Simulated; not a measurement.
## Phonon transport in Ba2C (hypothetical, Fm-3m)

Aim: the lattice thermal conductivity of Ba2C (hypothetical) against temperature, and which phonons carry it. The crystal structure is hypothetical: it was made by swapping elements on a known structure type.

Program: an electronic-structure code. Level of theory: DFT LDA, scalar-relativistic, plane waves, PAW. Results are calculated unless marked as measured.

**1. The structure**

The structure is cubic, space group Fm-3m (No. 225). Conventional cell: a = 7.825 Å, b = 7.825 Å, c = 7.825 Å, α = 90.00°, β = 90.00°, γ = 90.00°. Nearest to Ba lie 4 C at 3.39 Å. Nearest to C lie 8 Ba at 3.39 Å. Farther neighbours are not listed.

Structure file:

```cif
data_structure
_symmetry_space_group_name_H-M 'Fm-3m'
_symmetry_Int_Tables_number 225
_cell_length_a 7.8250
_cell_length_b 7.8250
_cell_length_c 7.8250
_cell_angle_alpha 90.000
_cell_angle_beta 90.000
_cell_angle_gamma 90.000
_cell_volume 479.14
loop_
_atom_site_label
_atom_site_type_symbol
_atom_site_symmetry_multiplicity
_atom_site_Wyckoff_symbol
_atom_site_fract_x
_atom_site_fract_y
_atom_site_fract_z
_atom_site_occupancy
Ba1 Ba 8 c 0.25000 0.75000 0.75000 1
C1 C 4 a 0.00000 0.00000 0.00000 1
```

**2. Probe on a coarse mesh**

A cheap single point shows whether the cell is a metal or an insulator and how far it is from rest; that sets the k-mesh and the occupations of what follows.

input.yaml reads:

```yaml
crystal:
  lattice:
    - [0.0, 3.91252, 3.91252]
    - [3.91252, 0.0, 3.91252]
    - [3.91252, 3.91252, 0.0]
  atoms:
    - { symbol: Ba, position: [0.25, 0.25, 0.25] }
    - { symbol: Ba, position: [0.75, 0.75, 0.75] }
    - { symbol: C, position: [0.0, 0.0, 0.0] }
kpoints:
  mp_grid: { grid: [4, 4, 4] }
hamiltonian:
  xc: lda
scf:
  occupations: { method: gaussian, width: 0.1 }
output:
  forces: true
  stress: true
  eigenvalues: true
```

On the command line:

```
dft run input.yaml --threads 8 --pin off --max-ram 16384MiB --backend cpu --events-out ev --progress --plain --runs-dir out
```

Numbers of over 12 decimals in the logs are rounded to 6 here.

What it wrote:

```text
Engine: dft, aarch64-unknown-linux-gnu
Pseudopotentials: kind: paw
Pseudopotential: Ba, paw, valence charge 10, recommended cutoff 420 eV (normal), Ba.paw
Pseudopotential: C, paw, valence charge 4, recommended cutoff 420 eV (normal), C.paw
Functional definition: SPW92
  exchange = slater_x
  correlation = pw_c
Crystal: 3 atoms, lattice volume = 119.784 Å³
Basis set: ecut = 420 eV, 2277 PW (Γ)
Bands: 16, of which v1, the nominal top of the filled ones, is band 12 counted from 1 (11 counted from 0)
Symmetry: 48 space group operations
Space group: Fm-3m (ITA 225), of the structure as read, at distance tolerance 4.9e-5 Å
k-points: 8 of 64
Non-local potential: Ba, projectors of the file, l = 0: 3, l = 1: 2, l = 2: 2, l = 3: 2
Non-local potential: C, projectors of the file, l = 0: 2, l = 1: 2, l = 2: 1
PAW form: soft (Blöchl's): semilocal exchange-correlation on the pseudo side does not see the compensation charge
PAW frozen core: Ba, regenerated for the run's functional, and the local potential with it (the file was generated under x = pbe(κ = 0.804, μ = 0.219515), c = pbe(β = 0.066725))
PAW frozen core: C, regenerated for the run's functional, and the local potential with it (the file was generated under x = pbe(κ = 0.804, μ = 0.219515), c = pbe(β = 0.066725))
PAW one-centre angular grid: Ba, 194 points (default); XC on 64 Gauss nodes
PAW one-centre angular grid: C, 110 points (default); XC on 64 Gauss nodes
Initial density: superposition of atomic densities (neutral atoms: chi_scale 0, normalization atom), corrected by the library's trained network
Initial wavefunctions: pseudopotential atomic-orbital guess
Functional: x = slater, c = lda
SCF iter   1: F=—  HF=-11799.082535 eV  |F-HF|=—  |Δ(HF+E_count)|=         —  Δρ=5.80e-3  dr2=8.34e-2  ethr=1.77e-3  ⟨swp⟩=9.0  Hψ=804  notcnv=0
preconditioner: auto → none  [insulator: Δε(μ)=0.200 eV  Ē_g=10.612 eV  σ=0.100 eV  W_gap=0.65  n_scr=14 (ndim 8)  ℏωp=15.2 eV  f_vac=0.000  D(μ)=1.02/eV (n_scr^D=0)  ε∞_Penn≈3.0]
SCF iter   2: F=—  HF=-11799.075702 eV  |F-HF|=—  |Δ(HF+E_count)|=   6.83e-3  Δρ=2.72e-3  dr2=1.97e-2  ethr=3.48e-4  ⟨swp⟩=2.0  Hψ=217  notcnv=0
SCF iter   3: F=—  HF=-11799.073799 eV  |F-HF|=—  |Δ(HF+E_count)|=   1.90e-3  Δρ=1.13e-3  dr2=1.12e-3  ethr=8.21e-5  ⟨swp⟩=2.0  Hψ=146  notcnv=0
SCF iter   4: F=—  HF=-11799.073881 eV  |F-HF|=—  |Δ(HF+E_count)|=   8.15e-5  Δρ=1.77e-4  dr2=5.66e-5  ethr=4.66e-6  ⟨swp⟩=2.0  Hψ=156  notcnv=0
SCF iter   5: F=—  HF=-11799.073880 eV  |F-HF|=—  |Δ(HF+E_count)|=   6.38e-7  Δρ=3.81e-5  dr2=3.85e-6  ethr=2.36e-7  ⟨swp⟩=1.1  Hψ=140  notcnv=0
SCF iter   6: F=-11799.073880 eV  HF=-11799.073880 eV  |F-HF|=6.76e-8  |Δ(HF+E_count)|=   1.67e-7  Δρ=5.14e-6  dr2=8.36e-8  ethr=4.17e-10  ⟨swp⟩=5.0  Hψ=706  notcnv=0
SCF 1 converged in 6 iterations: F = -11799.073880 eV  dr2 = 8.36e-8
  greatest PAW one-centre occupation: 0.957 electrons in one spin orbital (limit 2), on the Ba atom at site 1 (counted from 0), in its partial waves of l = 0
SCF converged after 6 iterations
Free energy (F): -11799.073880 eV
Harris-Foulkes:  -11799.073880 eV  (|F-HF|=6.76e-8)
Internal energy: -11799.067323 eV  (E = F + TS)
E sigma→0 (E₀):  -11799.070602 eV
Entropy (-TS):   -0.006557 eV (-2.186 meV/atom)
Fermi energy:    6.150341 eV
--- Per-component energies (eV) ---
  E_band       = -149.371223
  E_kinetic    = 409.318161
  E_local      = -791.679027  (includes V_loc(G=0)·N_el)
  E_nonlocal   = 147.517550
  E_hartree    = 245.474395
  E_xc         = -375.322719
  E_vxc        = -323.020311  (∫ρ·V_xc dr)
  E_paw        = -10205.209685  (= ΣΔE_a)
  E_vpaw       = -82.459418  (= ΣTr[D̂ρ^β])
  E_aug_tail   = 0.000000  (compensation charges beyond the density's cutoff)
  E_ewald      = -1229.793862
  E_core_change = 0.627864  (= ΣΔE_core)
  E_smearing   = -0.006557  (= −TS)
  E_closure    = -0.000000  (closes the sum)
  Σ components = -11799.073880   (vs F -11799.073880, Δ=0.00e0)
--- Forces (eV/Å), atoms counted from 1 ---
  atom   1  Ba    -0.00000000    -0.00000000    -0.00000000
  atom   2  Ba     0.00000000     0.00000000     0.00000000
  atom   3  C     -0.00000000     0.00000000    -0.00000000
  max |Σ_I F_I| component: 9.25e-18 eV/Å
--- Stress (GPa, compression-positive) ---
       -7.354458      -0.000000      -0.000000
       -0.000000      -7.354458      -0.000000
        0.000000      -0.000000      -7.354458
  P = ⅓ Tr σ = -7.3545 GPa (-73.545 kbar)
--- Band table (eV; the first three rows and the last of 8) ---
  k-point 0: bands = [... 8 lower, -1.4372, 5.0163, 5.0163, 5.0163, 5.5276, 6.6086, 6.6086, 9.4277]
  k-point 1: bands = [... 8 lower, -1.3091, 4.7490, 5.3047, 5.3047, 7.0322, 7.0780, 7.0780, 8.3193]
  k-point 2: bands = [... 8 lower, -1.1977, 5.1425, 5.6779, 5.6779, 7.3575, 7.9294, 7.9294, 8.5005]
  k-point 7: bands = [... 8 lower, -1.1629, 5.3627, 5.3627, 5.9307, 6.4458, 7.6823, 7.6823, 8.5476]
```

Run time: 0.67 s. Hardware: 8 threads of Arm Neoverse N1, shared host; peak memory 0.36 GiB; 2.7 s of CPU time.

This step gave:

```
pressure          : -7.354 GPa
volume per atom   : 39.93 Å³
gap on the k-mesh : 0 eV
```

The start is under -7.4 GPa at this level and looks like a metal on this mesh.

**3. Finding the static equilibrium**

The vibrations must be taken about the equilibrium of this functional, not about the starting cell, so the structure is relaxed.

input.yaml, as its differences from that of step 2:

```diff
@@ -10,3 +10,3 @@
 kpoints:
-  mp_grid: { grid: [4, 4, 4] }
+  mp_grid: { grid: [10, 10, 10] }
 hamiltonian:
@@ -19 +19,6 @@
   eigenvalues: true
+relax:
+  adjacent_minimum: "off"
+  f_tol: 0.005
+  max_steps: 80
+  cell: { stress_tol: 0.05 }
```

What it wrote:

```text
[...]
Crystal: 3 atoms, lattice volume = 119.784 Å³
Basis set: ecut = 420 eV, 2277 PW (Γ)
Bands: 16, of which v1, the nominal top of the filled ones, is band 12 counted from 1 (11 counted from 0)
Symmetry: 48 space group operations
[...]
k-points: 47 of 1000
[...]
SCF iter   1: F=—  HF=-11799.062972 eV  |F-HF|=—  |Δ(HF+E_count)|=         —  Δρ=5.63e-3  dr2=7.62e-2  ethr=1.77e-3  ⟨swp⟩=8.7  Hψ=4659  notcnv=0
[...]
SCF iter   7: F=-11799.056683 eV  HF=-11799.056683 eV  |F-HF|=3.49e-9  |Δ(HF+E_count)|=   1.76e-8  Δρ=3.44e-6  dr2=1.75e-8  ethr=4.17e-10  ⟨swp⟩=6.6  Hψ=4193  notcnv=0
SCF 1 converged in 7 iterations: F = -11799.056683 eV  dr2 = 1.75e-8
[...]
relax step   1: F+E_penalty+E_count = -11799.05668321 eV  Δ(F+E_penalty+E_count) = +0.000e0 eV  max|allowed force component| = 9.252e-18 eV/Å  Δτ_max = 0.0000 Å  P = -7.355 GPa  Ω = 119.784 Å³  (7 SCF iters, dr2 threshold 1.00e-7 eV, accepted)
Crystal: 3 atoms, lattice volume = 103.106 Å³
Basis set: ecut = 420 eV, 1989 PW (Γ)
[...]
iter 1 solved again at ethr=6.31e-4 eV; its pass at ethr=3.10e-3 eV (dr2=1.51e-1 eV) is discarded
[...]
SCF iter   7: F=-11799.799069 eV  HF=-11799.799069 eV  |F-HF|=1.03e-8  |Δ(HF+E_count)|=   1.38e-7  Δρ=6.05e-6  dr2=5.85e-8  ethr=1.25e-9  ⟨swp⟩=6.8  Hψ=4100  notcnv=0
SCF 2 converged in 7 iterations: F = -11799.799069 eV  dr2 = 5.85e-8
relax step   2: F+E_penalty+E_count = -11799.79906873 eV  Δ(F+E_penalty+E_count) = -7.424e-1 eV  max|allowed force component| = 8.635e-17 eV/Å  Δτ_max = 0.0000 Å  P = -6.584 GPa  Ω = 103.106 Å³  energy of the carried Pulay correction = +5.951e-3 eV  (7 SCF iters, dr2 threshold 3.00e-7 eV, accepted)
Crystal: 3 atoms, lattice volume = 88.052 Å³
Basis set: ecut = 420 eV, 1759 PW (Γ)
[...]
SCF iter   7: F=-11800.322072 eV  HF=-11800.322072 eV  |F-HF|=2.03e-9  |Δ(HF+E_count)|=   5.06e-8  Δρ=4.42e-6  dr2=1.83e-8  ethr=1.25e-9  ⟨swp⟩=6.0  Hψ=3918  notcnv=0
SCF 3 converged in 7 iterations: F = -11800.322072 eV  dr2 = 1.83e-8
relax step   3: F+E_penalty+E_count = -11800.32207222 eV  Δ(F+E_penalty+E_count) = -5.230e-1 eV  max|allowed force component| = 2.467e-17 eV/Å  Δτ_max = 0.0000 Å  P = -3.926 GPa  Ω = 88.052 Å³  energy of the carried Pulay correction = +1.215e-2 eV  (7 SCF iters, dr2 threshold 3.00e-7 eV, accepted)
[...]
relax step   4: F+E_penalty+E_count = -11800.42948638 eV  Δ(F+E_penalty+E_count) = -1.074e-1 eV  max|allowed force component| = 2.159e-17 eV/Å  Δτ_max = 0.0000 Å  P = +2.517 GPa  Ω = 74.540 Å³  energy of the carried Pulay correction = +1.852e-2 eV  (6 SCF iters, dr2 threshold 3.00e-7 eV, accepted)
[...]
relax step   5: F+E_penalty+E_count = -11800.45534304 eV  Δ(F+E_penalty+E_count) = -2.586e-2 eV  max|allowed force component| = 3.007e-17 eV/Å  Δτ_max = 0.0000 Å  P = -0.454 GPa  Ω = 79.292 Å³  energy of the carried Pulay correction = +1.618e-2 eV  (6 SCF iters, dr2 threshold 3.00e-7 eV, accepted)
[...]
relax step   6: F+E_penalty+E_count = -11800.45691734 eV  Δ(F+E_penalty+E_count) = -1.574e-3 eV  max|allowed force component| = 3.315e-17 eV/Å  Δτ_max = 0.0000 Å  P = -0.021 GPa  Ω = 78.496 Å³  energy of the carried Pulay correction = +1.657e-2 eV  (6 SCF iters, dr2 threshold 3.00e-7 eV, accepted)
[...]
relax step   7: F+E_penalty+E_count = -11800.45312000 eV  Δ(F+E_penalty+E_count) = +3.797e-3 eV  max|allowed force component| = 2.853e-17 eV/Å  Δτ_max = 0.0000 Å  P = -0.097 GPa  Ω = 78.496 Å³  stress off target by 9.72e-2 GPa  SCF on the basis re-selected at this cell (its energy is not comparable with the rows above)  (6 SCF iters)
[...]
relax step   8: F+E_penalty+E_count = -11800.45325625 eV  Δ(F+E_penalty+E_count) = -1.363e-4 eV  max|allowed force component| = 1.773e-17 eV/Å  Δτ_max = 0.0000 Å  P = -0.002 GPa  Ω = 78.328 Å³  energy of the carried Pulay correction = +8.421e-5 eV  (6 SCF iters, dr2 threshold 2.36e-8 eV, accepted)
[...]
SCF iter   1: F=—  HF=-11800.453155 eV  |F-HF|=—  |Δ(HF+E_count)|=         —  Δρ=5.87e-6  dr2=9.05e-9  ethr=4.56e-7  ⟨swp⟩=3.0  Hψ=6718  notcnv=0
eigensolver tolerance schedule: the retry pair's looser diagonalisation over-reported the residual by 12081.82 of it (diagonalisation noise at an unbounded share of the residual, at the tolerance the schedule requests for it); recorded, not acted on — ethr = c·dr2/N_el stays at c = 1.0e-1
[...]
SCF iter   2: F=—  HF=-11800.453154 eV  |F-HF|=—  |Δ(HF+E_count)|=   9.19e-7  Δρ=2.69e-6  dr2=9.90e-10  ethr=3.77e-11  ⟨swp⟩=3.3  Hψ=1735  notcnv=0
[...]
SCF iter   8: F=-11800.453154 eV  HF=-11800.453154 eV  |F-HF|=3.64e-12  |Δ(HF+E_count)|=  1.82e-12  Δρ=2.42e-10  dr2=7.49e-17  ethr=1.00e-12  ⟨swp⟩=2.8  Hψ=2279  notcnv=0
SCF 9 converged in 8 iterations: F = -11800.453154 eV  dr2 = 7.49e-17
relax step   9: F+E_penalty+E_count = -11800.45315386 eV  Δ(F+E_penalty+E_count) = +1.024e-4 eV  max|allowed force component| = 1.850e-17 eV/Å  Δτ_max = 0.0000 Å  P = -0.003 GPa  Ω = 78.328 Å³  stress off target by 3.13e-3 GPa  SCF on the basis re-selected at this cell (its energy is not comparable with the rows above)  (8 SCF iters)
[...]
SCF converged after 8 iterations
Free energy (F): -11800.453154 eV
[...]
Internal energy: -11800.450521 eV  (E = F + TS)
E sigma→0 (E₀):  -11800.451837 eV
Entropy (-TS):   -0.002633 eV (-0.878 meV/atom)
Fermi energy:    10.503556 eV
[...]
--- Stress (GPa, compression-positive) ---
       -0.003133       0.000000      -0.000000
        0.000000      -0.003133       0.000000
       -0.000000       0.000000      -0.003133
  P = ⅓ Tr σ = -0.0031 GPa (-0.031 kbar)
--- Band table (eV; the first three rows and the last of 47) ---
  k-point 0: bands = [... 8 lower, 2.4485, 8.3041, 8.3041, 8.3041, 10.5888, 10.5888, 10.7014, 15.0301]
  k-point 1: bands = [... 8 lower, 2.5483, 8.3247, 8.3973, 8.3973, 10.7490, 10.7490, 11.0460, 14.6057]
  k-point 2: bands = [... 8 lower, 2.7743, 8.5220, 8.6639, 8.6639, 11.2071, 11.2071, 11.8341, 13.8562]
  k-point 46: bands = [... 8 lower, 3.1054, 9.5289, 9.5730, 10.0225, 11.3868, 12.4775, 12.5951, 13.7045]
--- Relaxed structure (7 steps of the walk, 7 accepted, 2 SCFs on fresh bases) ---
  F+E_penalty+E_count = -11800.45315386 eV   max|allowed force component| = 1.850e-17 eV/Å   (the final SCF, on the basis selected at the relaxed cell)
  cell:  # Å, volume = 78.3279 Å³
    - [0, 3.395957, 3.395957]
    - [3.395957, 0, 3.395957]
    - [3.395957, 3.395957, 0]
  atoms:
    - { symbol: Ba, position: [0.250000, 0.250000, 0.250000] }
    - { symbol: Ba, position: [0.750000, 0.750000, 0.750000] }
    - { symbol: C, position: [0, 0, 0] }
```

Wall time 14 s (8 threads); peak memory 0.52 GiB; 94 s of CPU time.

Step by step:

| step | energy less that of the first step (eV) | largest force component (eV/Å) | pressure (GPa) | volume (Å³) |
| --- | --- | --- | --- | --- |
| 1 | 0.0000 | 0.0000 | -7.35 | 119.78 |
| 2 | -0.7424 | 0.0000 | -6.58 | 103.11 |
| 3 | -1.2654 | 0.0000 | -3.93 | 88.05 |
| 4 | -1.3728 | 0.0000 | 2.52 | 74.54 |
| 5 | -1.3987 | 0.0000 | -0.45 | 79.29 |
| 6 | -1.4002 | 0.0000 | -0.02 | 78.50 |
| 7* | -1.3964 | 0.0000 | -0.10 | 78.50 |
| 8 | -1.3966 | 0.0000 | 0.00 | 78.33 |
| 9* | -1.3965 | 0.0000 | 0.00 | 78.33 |

Relaxation steps marked * repeat the geometry before them on a plane-wave basis chosen anew for their cell, so energy and pressure can jump there.

The run keeps the 48 symmetry operations that it works with, so distortions that break them were not tested.

| cell as run | before | after | change |
| --- | --- | --- | --- |
| a (Å) | 5.533 | 4.803 | -13.2 % |
| b (Å) | 5.533 | 4.803 | -13.2 % |
| c (Å) | 5.533 | 4.803 | -13.2 % |
| volume (Å³/atom) | 39.93 | 26.11 | -34.6 % |

Final coordinates:

```cif
data_structure
_symmetry_space_group_name_H-M 'P 1'
_symmetry_Int_Tables_number 1
_cell_length_a 4.8026
_cell_length_b 4.8026
_cell_length_c 4.8026
_cell_angle_alpha 60.000
_cell_angle_beta 60.000
_cell_angle_gamma 60.000
_cell_volume 78.33
loop_
_atom_site_label
_atom_site_type_symbol
_atom_site_fract_x
_atom_site_fract_y
_atom_site_fract_z
_atom_site_occupancy
Ba1 Ba 0.25000 0.25000 0.25000 1
Ba2 Ba 0.75000 0.75000 0.75000 1
C3 C 0.00000 0.00000 0.00000 1
```

This step gave:

```yaml
pressure: -0.003133 GPa
volume_per_atom: 26.11 Å³
```

The relaxation ends with a pressure of 0.00 GPa.

[end of part 1 of 3]

[Logs are printed without paths, hosts, clocks, repeated set-up lines and the standing remarks that a program may print on its own settings, such as how far it seeks lower states.]

[Hosts, paths, dates, database ids (printed as entryN), source tags and the programs' standing remarks are cut or masked in the printed files.]

[A step with changed settings may run another functional than the one named; its input shows which.]
